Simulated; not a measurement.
# Thickness series of a Mg/MoS2/ZrN junction, part 3 of 6

How fast does the current through Mg/MoS2/ZrN fall with each added layer? The lower electrode is Mg hcp(0001), the upper one ZrN rock salt(111); the barrier is MoS2 3R layers (two layers in the relaxed core). In the first transport cell, after relaxation, the nearest pair of electrode and barrier is Mg–S at 2.58 Å, along the normal, at the lower face and N–S at 3.24 Å, at a slant, too long for a bond, at the upper one. A gap without bonds adds to the barrier. All share a net of side 3.17 Å, which strains the lower electrode by -0.6 %, the upper one by -2.5 % and the barrier by +0.0 %, against typed lattice constants near PBE's. The first steps treat the bulk electrodes alone.

PBE+D3(BJ) DFT, plane waves, PAW files (the session's first sound run).

So far. Step 4 (Relaxing the interfaces): The largest force component on a free atom ends at 0.020 eV/Å. At one or more of this run's solves the program warned of density in the dipole ramp over its bound, where dipole, forces and levels can be off.

**5. Transmission over a wide range of energy**

This step: PBE DFT, plane waves, PAW files; ballistic transmission by layer matching between semi-infinite leads.

System of this step: Mg/MoS2/ZrN. The cell holds 32 atoms: 11 Mg, 4 S, 2 Mo, 8 N and 7 Zr. Cell: a = 3.170 Å, b = 3.170 Å, c = 71.780 Å, α = 90.0°, β = 90.0°, γ = 120.0°. Regions: left electrode, 11 atoms (11 Mg); barrier, 6 atoms (4 S and 2 Mo); right electrode, 15 atoms (8 N and 7 Zr). Vacuum lies along c.

The relaxed core is set between ideal electrode layers (this cell holds 6 atomic planes between the electrodes; where that differs from the relaxed slab, whole periods were copied in or cut out without a new relaxation), which the solver continues as semi-infinite leads. A wide energy window on a coarse mesh (12×12) shows where the Fermi level lies against the barrier's bands; the projected density of states shows how far the metals' states reach in.

Contents of input.yaml:

```yaml
crystal:
  lattice:
    - [3.17, 0.0, 0.0]
    - [-1.585, 2.74530053, 0.0]
    - [0.0, 0.0, 71.78013551]
  atoms:
    - { symbol: Mg, position: [0.0, 0.0, 0.0975200165] }
    - { symbol: Mg, position: [0.33333333, 0.66666667, 0.1326952642] }
    - { symbol: Mg, position: [0.0, 0.0, 0.1678705119] }
    - { symbol: Mg, position: [0.33333333, 0.66666667, 0.2030457595] }
    - { symbol: Mg, position: [0.0, 0.0, 0.2382210072] }
    - { symbol: Mg, position: [0.33333333, 0.66666667, 0.2733962549] }
    - { symbol: Mg, position: [0.0, 0.0, 0.3085715026] }
    - { symbol: Mg, position: [0.33333333, 0.66666667, 0.3437467502] }
    - { symbol: Mg, position: [0.0, 0.0, 0.3789219979] }
    - { symbol: Mg, position: [0.33333333, 0.66666667, 0.4140972456] }
    - { symbol: Mg, position: [0.0, 0.0, 0.4487297063] }
    - { symbol: S, position: [0.0, 0.0, 0.4847150285] }
    - { symbol: Mo, position: [0.66666667, 0.33333333, 0.5066555235] }
    - { symbol: S, position: [0.0, 0.0, 0.5284102612] }
    - { symbol: S, position: [0.66666667, 0.33333333, 0.5679526936] }
    - { symbol: Mo, position: [0.33333333, 0.66666667, 0.5895976841] }
    - { symbol: S, position: [0.66666667, 0.33333333, 0.6113398498] }
    - { symbol: "N", position: [0.0, 0.0, 0.648525663] }
    - { symbol: Zr, position: [0.33333333, 0.66666667, 0.6607373065] }
    - { symbol: "N", position: [0.66666667, 0.33333333, 0.6793328971] }
    - { symbol: Zr, position: [0.0, 0.0, 0.6979284876] }
    - { symbol: "N", position: [0.33333333, 0.66666667, 0.7165240781] }
    - { symbol: Zr, position: [0.66666667, 0.33333333, 0.7351196687] }
    - { symbol: "N", position: [0.0, 0.0, 0.7537152592] }
    - { symbol: Zr, position: [0.33333333, 0.66666667, 0.7723108497] }
    - { symbol: "N", position: [0.66666667, 0.33333333, 0.7909064403] }
    - { symbol: Zr, position: [0.0, 0.0, 0.8095020308] }
    - { symbol: "N", position: [0.33333333, 0.66666667, 0.8280976213] }
    - { symbol: Zr, position: [0.66666667, 0.33333333, 0.8466932119] }
    - { symbol: "N", position: [0.0, 0.0, 0.8652888024] }
    - { symbol: Zr, position: [0.33333333, 0.66666667, 0.883884393] }
    - { symbol: "N", position: [0.66666667, 0.33333333, 0.9024799835] }
kpoints:
  mp_grid: { grid: [12, 12, 1] }
scf:
  occupations: { method: fermi_dirac, width: 0.1 }
  max_iter: 150
hamiltonian:
  xc: pbe
output:
  transmission:
    kmesh: [12, 12]
    e_range: [-2.5, 2.5]
    de: 0.1
    leads: [[4, 6], [24, 26]]
  dos: { projected: true, e_range: [-6, 5], de: 0.05 }
  write_potential: true
  write_density: true
  volumetric_format: npy
  elf: true
```

The run is started by

```
> dft run input.yaml --threads 4 --pin off --max-ram 10240MiB --backend cpu --events-out ev --progress --plain --runs-dir out
```

Numbers of over 12 decimals in the logs are rounded to 6 here.

Log:

```text
[...]
Crystal: 32 atoms, lattice volume = 624.674 Å³
Basis set: ecut = 420 eV, 12167 PW (Γ)
Bands: 175, of which v1, the nominal top of the filled ones, is band 143 counted from 1 (142 counted from 0)
Symmetry: 6 space group operations
[...]
k-points: 19 of 144 (time reversal used)
[...]
SCF iter   1: F=—  HF=-67072.251314 eV  |F-HF|=—  |Δ(HF+E_count)|=         —  Δρ=2.52e-2  dr2=2.30e3  ethr=1.77e-3  ⟨swp⟩=10.3  Hψ=16894  notcnv=0  defer=3
[...]
SCF iter  14: F=-67066.607764 eV  HF=-67066.607764 eV  |F-HF|=7.01e-8  |Δ(HF+E_count)|=   6.43e-9  Δρ=1.30e-6  dr2=8.33e-8  ethr=3.50e-11  ⟨swp⟩=20.9  Hψ=13251  notcnv=0
SCF 1 converged in 14 iterations: F = -67066.607764 eV  dr2 = 8.33e-8
[...]
transmission: 130 of 1292 steps passed
transmission: 260 of 1292 steps passed
[...]
transmission: 1292 of 1292 steps passed
WARN: The output density's exchange-correlation potential varies sharply where the density is thin. Do not read a vacuum level from v_tot or v_xc, or from such a field of the output density. On a cell that repeats whose density bears no net charge and no dipole along the vacuum's axis use v_es (v_loc + v_h of the components); under efield.dipole_correction with no amplitude use v_es + v_field, which holds any externa [...]
SCF converged after 14 iterations
Free energy (F): -67066.607764 eV
[...]
Internal energy: -67066.249017 eV  (E = F + TS)
E sigma→0 (E₀):  -67066.428390 eV
Entropy (-TS):   -0.358747 eV (-11.211 meV/atom)
Fermi energy:    7.957259 eV
[...]
--- Band table (eV; the first three rows and the last of 19) ---
  k-point 0: bands = [... 139 lower, 7.6307, 7.6307, 7.6494, 7.9891, 7.9891, 8.0219, 8.2081, 8.2279, ... 28 higher]
  k-point 1: bands = [... 139 lower, 7.3730, 7.6181, 7.6859, 7.8664, 8.0151, 8.1324, 8.1596, 8.2927, ... 28 higher]
  k-point 2: bands = [... 139 lower, 7.3103, 7.4708, 7.5617, 7.6146, 7.7751, 8.3733, 8.4227, 8.4569, ... 28 higher]
  k-point 18: bands = [... 139 lower, 7.8441, 7.9054, 7.9055, 8.0427, 8.1841, 8.2446, 8.2935, 8.3433, ... 28 higher]
--- Transmission ---
  basis      : 85 plane waves across, 68 finite elements along
  points     : 19, standing for a mesh of 12 x 12
  energies   : 51 from -2.500000 to 2.500000 eV about the Fermi level, 0.100000 eV apart; the leads are filled to 0.000000 eV, and channels, transmission and decay are at 0.000000 eV
  crystal 0  : Mg2, at the sites [4, 6], period 5.0498 Å, over 25.25 Å; its Hamiltonian steps by up to 34.4 meV: too much for a lead, lay more layers or, if its atoms are ordered, name the step of that order
    offset         : up to 0.0000 Å between an atom of the period and one for which it stands
    channels       : 8.819444e-1 a spin
    conductance    : none, the energies end too early or step too widely for 300 K: set another output.transmission.e_range or a lower de, or, where they end at an eighth of basis.ecutwfc, a higher one
    slowest decay  : 0.0265 /Å at (0.1667, 0.1667)
  crystal 1  : N1Zr1, at the sites [24, 26], period 2.6696 Å, over 18.69 Å; its Hamiltonian steps by up to 66.2 meV: too much for a lead, lay more layers or, if its atoms are ordered, name the step of that order
[...]
channels       : 1.375000e0 a spin
[...]
slowest decay  : 0.3762 /Å at (0.3333, 0.3333)
  junction   : crystal 0 to crystal 1, 19.06 to 55.59 Å
    transmission   : 5.680765e-4 a spin
[...]
```

It took 3 min on 4 threads of Arm Neoverse V2, shared host; peak memory 3.7 GiB.

This step gave:

```yaml
free_energy: -67066.6078 eV
fermi_energy: 7.957 eV
level_to_which_the_leads_are_filled: 0 eV from the Fermi level
transmission_at_the_fermi_level_a_spin_zone_mean: 5.68e-4
channels_of_the_lower_lead: 0.8819
channels_of_the_upper_lead: 1.375
potential_step_in_the_lower_lead: 34.4 meV
potential_step_in_the_upper_lead: 66.2 meV
```

One spin. The transmission, zone mean by energy, zero at the Fermi level:

```
energy (eV)  transmission, zone mean
      -2.50                   0.0149
      -2.40                   0.0410
      -2.30                   0.0221
      -2.20                   0.0676
      -2.00                   0.0460
      -1.80                  0.00499
      -1.60                   0.0331
      -1.50                   0.0181
      -1.30                   0.0216
      -1.10                  0.00953
      -0.90                  0.00142
      -0.80                  0.00212
      -0.60                   9.7e-4
      -0.40                  0.00390
      -0.30                   7.8e-4
      -0.10                  0.00120
       0.00                   5.7e-4
       0.10                   5.8e-4
       0.30                   7.3e-4
       0.40                   8.3e-4
       0.60                  0.00157
       0.80                  0.00198
       0.90                  0.00151
       1.10                   0.0134
       1.30                   0.0155
       1.50                   0.0156
       1.60                   0.0124
       1.80                   0.0167
       1.90                   0.0569
       2.00                   0.0182
       2.20                   0.0389
       2.30                    0.107
       2.50                   0.0676
```

One spin. Open channels, zone mean against energy, zero at the Fermi level:

```
energy (eV)  lower lead  upper lead
      -2.50       0.840       0.188
      -2.40       0.840       0.271
      -2.20       0.882       0.312
      -2.10       0.882       0.396
      -2.00       0.965       0.396
      -1.80        1.05       0.396
      -1.70        1.05       0.438
      -1.60        1.04       0.521
      -1.40           1       0.729
      -1.30        1.08       0.729
      -1.10       0.958       0.729
      -1.00       0.965       0.812
      -0.90       0.965       0.812
      -0.70       0.688       0.938
      -0.60       0.757        1.03
      -0.50       0.840        1.03
      -0.30       0.840        1.15
      -0.20        1.01        1.17
      -0.10       0.799        1.29
       0.00       0.882        1.38
       0.10       0.882        1.38
       0.20       0.812        1.33
       0.30       0.896        1.42
       0.50       0.979        1.54
       0.60        1.23         1.5
       0.70        1.27        1.62
       0.90        1.27        1.67
       1.00        1.23        1.83
       1.10        1.23        1.71
       1.30        1.27        1.62
       1.40        1.27        1.79
       1.60        1.23        1.67
       1.70        1.34        1.67
       1.80        1.30        1.68
       2.00        1.26        2.06
       2.10        1.34        1.85
       2.20        1.34        2.01
       2.40        1.51        2.35
       2.50        1.55        2.39
```

Transmission over k1 and k2. At 0.0000 eV from the Fermi level; zeros and values more than six decades under the largest are shown at that floor.

log10 of the mean of each cell; the least values stand at a floor. Values, 12 rows by 12 columns:
```
-5.3 -8.0 -3.5 -2.9 -2.9 -3.5 -8.0 -5.3 -4.5 -8.0 -8.0 -4.5
-8.0 -3.5 -3.4 -3.0 -8.0 -3.0 -3.4 -3.5 -8.0 -8.0 -8.0 -8.0
-3.9 -2.9 -3.0 -8.0 -3.0 -3.0 -8.0 -3.0 -2.9 -3.9 -8.0 -8.0
-8.0 -2.9 -8.0 -3.0 -4.5 -4.0 -4.5 -3.0 -8.0 -2.9 -8.0 -4.5
-5.3 -3.5 -3.0 -3.0 -4.0 -2.4 -2.4 -4.0 -3.0 -3.0 -3.5 -5.3
-4.5 -8.0 -3.4 -8.0 -4.5 -2.4 -2.0 -2.4 -4.5 -8.0 -3.4 -8.0
-5.3 -5.3 -3.5 -3.0 -3.0 -4.0 -2.4 -2.4 -4.0 -3.0 -3.0 -3.5
-8.0 -4.5 -8.0 -2.9 -8.0 -3.0 -4.5 -4.0 -4.5 -3.0 -8.0 -2.9
-3.9 -8.0 -8.0 -3.9 -2.9 -3.0 -8.0 -3.0 -3.0 -8.0 -3.0 -2.9
-8.0 -8.0 -8.0 -8.0 -8.0 -3.5 -3.4 -3.0 -8.0 -3.0 -3.4 -3.5
-5.3 -4.5 -8.0 -8.0 -4.5 -5.3 -8.0 -3.5 -2.9 -2.9 -3.5 -8.0
-4.5 -5.3 -8.0 -3.9 -8.0 -5.3 -4.5 -5.3 -8.0 -3.9 -8.0 -5.3
```
Columns: k1 (b1) from -0.5 to 0.417; rows upwards: k2 (b2) from -0.5 to 0.417.

Open channels of the lower lead over k1 and k2. At 0.0000 eV from the Fermi level.

Ten even steps from '0' (0.00) to '9' (3.00):
```
603333066006
033303330090
333033033300
030333330306
633333333336
603033333030
663333333333
060303333303
300333033033
009003330333
660066033330
660306660306
```
Columns: k1 (b1) from -0.5 to 0.417; rows upwards: k2 (b2) from -0.5 to 0.417.

Open channels of the upper lead over k1 and k2. At 0.0000 eV from the Fermi level.

Values, 12 rows by 12 columns:
```
1.00 1.00 1.00 2.00 2.00 1.00 1.00 1.00 1.00 1.00 1.00 1.00
1.00 1.00 1.00 1.00 2.00 1.00 1.00 1.00 1.00 1.00 0.00 1.00
2.00 2.00 1.00 1.00 2.00 2.00 1.00 1.00 2.00 2.00 1.00 1.00
1.00 2.00 2.00 2.00 1.00 2.00 1.00 2.00 2.00 2.00 1.00 1.00
1.00 1.00 1.00 2.00 2.00 3.00 3.00 2.00 2.00 1.00 1.00 1.00
1.00 1.00 1.00 1.00 1.00 3.00 3.00 3.00 1.00 1.00 1.00 1.00
1.00 1.00 1.00 1.00 2.00 2.00 3.00 3.00 2.00 2.00 1.00 1.00
1.00 1.00 1.00 2.00 2.00 2.00 1.00 2.00 1.00 2.00 2.00 2.00
2.00 1.00 1.00 2.00 2.00 1.00 1.00 2.00 2.00 1.00 1.00 2.00
1.00 1.00 0.00 1.00 1.00 1.00 1.00 1.00 2.00 1.00 1.00 1.00
1.00 1.00 1.00 1.00 1.00 1.00 1.00 1.00 2.00 2.00 1.00 1.00
1.00 1.00 1.00 2.00 1.00 1.00 1.00 1.00 1.00 2.00 1.00 1.00
```
Columns: k1 (b1) from -0.5 to 0.417; rows upwards: k2 (b2) from -0.5 to 0.417.

Projected DOS an atom over height of the atomic layer and energy from the Fermi level. Layers: Mg Mg Mg Mg Mg Mg Mg Mg Mg Mg Mg S Mo S S Mo S N Zr N Zr N Zr N Zr N Zr N Zr N Zr N; projections on atoms miss part of the total, and the computed bands can run out at the top of the range; a column is the mean of 2 neighbouring layers, the last of those left over.

Ten even steps from '0' (0.02 states/eV) to '9' (2.16 states/eV), each cell a mean:
```
0000014720234321
0000003710221211
0000014400221211
0000017000211220
0000016000111110
0000013000111110
0000000000111111
0000000000011119
0000000241010104
1000000582000004
1000000262100002
1111114330000003
1111115420000003
1111111331000000
1111114210000000
1111025521111100
1111134325211220
0111112538332351
0000024214566571
0000012114766671
0000012321445430
0000034511322220
```
Columns: height of the atomic layer (Å) from 8.26 to 64.1 (not evenly spaced); rows upwards: energy from the Fermi level (eV) from -6 to 2.65.

ELF in the ca plane at fractional y = 1.000, with atoms of Mg and S and N and Zr within 0.2 Å of it. It is the smooth field of the valence electrons, not physical close to the nuclei.

Values, 5 rows by 16 columns, each cell a mean:
```
0.59 0.82 0.18 0.15 0.21 0.28 0.18 0.08 0.50 0.68 0.42 0.14 0.59 0.60 0.17 0.21
0.58 0.49 0.21 0.66 0.37 0.23 0.61 0.46 0.21 0.43 0.19 0.38 0.28 0.27 0.39 0.19
0.24 0.13 0.32 0.81 0.45 0.28 0.75 0.64 0.07 0.14 0.32 0.50 0.34 0.30 0.51 0.32
0.72 0.67 0.16 0.50 0.31 0.22 0.48 0.31 0.32 0.62 0.21 0.28 0.37 0.37 0.30 0.15
0.43 0.80 0.22 0.07 0.20 0.32 0.11 0.04 0.54 0.52 0.50 0.12 0.59 0.58 0.16 0.26
```
Columns run along c (16.0 Å, from fractional 0.52 to 0.74 of the cell), rows up along a (3.2 Å). Atoms in or near the plane, at fractional coordinates: S at (0.53, 0.00), N at (0.65, 0.00), Zr at (0.70, 0.00).

Valence density in the ca plane at fractional y = 1.000, with atoms of Mg and S and N and Zr within 0.2 Å of it. It is the smooth field of the valence electrons, not physical close to the nuclei.

Values in units of 1e0 e/Å³, 5 rows by 16 columns, each cell a mean:
```
2.5 0.1 0.1 0.1 4.4 2.6 0.5 0.9 0.6 0.5 0.9 0.6 0.1 0.1 0.2 0.2
0.1 0.1 0.1 0.1 0.1 0.1 0.2 0.5 0.4 0.4 0.5 0.2 0.1 0.4 0.4 0.4
0.1 0.1 0.1 0.1 0.1 0.1 0.1 0.2 0.5 0.5 0.2 0.1 0.2 0.6 0.6 0.7
0.2 0.1 0.1 0.1 0.3 0.2 0.2 0.7 0.5 0.4 0.7 0.3 0.1 0.3 0.3 0.3
4.6 0.1 0.1 0.1 8.1 4.8 0.6 0.8 0.6 0.5 0.8 0.7 0.1 0.1 0.2 0.2
```
Columns run along c (16.0 Å, from fractional 0.38 to 0.61 of the cell), rows up along a (3.2 Å). Atoms in or near the plane, at fractional coordinates: Mg at (0.45, 0.00), S at (0.48, 0.00), S at (0.53, 0.00).

Electrostatic potential energy in the ca plane at fractional y = 1.000, with atoms of Mg and S and N and Zr within 0.2 Å of it. With pseudopotentials it is smooth inside the atoms' cores, unlike the true potential.

Values in eV, 5 rows by 16 columns, each cell a mean:
```
  8 -23 -15   9   9   8 -22 -16   0 -27  -2   2 -26  -3  12  11
  8   4   5   8   4   8   4   5   9   2   1   0   2   9  11   6
  8   8   9   7   2   8   8   8  10   9  -2  -5   8  11  10   2
  8  -1   2   8   6   8  -1   1   7  -7   2   2  -7   6  11   8
  7 -31 -21   9   9   7 -30 -22  -3 -28  -4   1 -27  -7  12  11
```
Columns run along c (16.0 Å, from fractional 0.36 to 0.58 of the cell; values clipped at the 3rd and 97th percentile), rows up along a (3.2 Å). Atoms in or near the plane, at fractional coordinates: Mg at (0.38, 0.00), Mg at (0.45, 0.00), S at (0.48, 0.00), S at (0.53, 0.00).

At the Fermi level the transmission is 5.7e-4, as a zone mean for one spin on this coarse mesh. At the Fermi level the layers of this cell's barrier hold from 0.013 to 0.17 states an eV and atom. In the worse lead the potential repeats within 66 meV, which the program flags as too much for a lead, so G carries that doubt.

[end of part 3 of 6]

[Logs are printed without paths, hosts, clocks, repeated set-up lines and the standing remarks that a program may print on its own settings, such as how far it seeks lower states.]

[Hosts, paths, dates, database ids (printed as entryN), source tags and the programs' standing remarks are cut or masked in the printed files.]
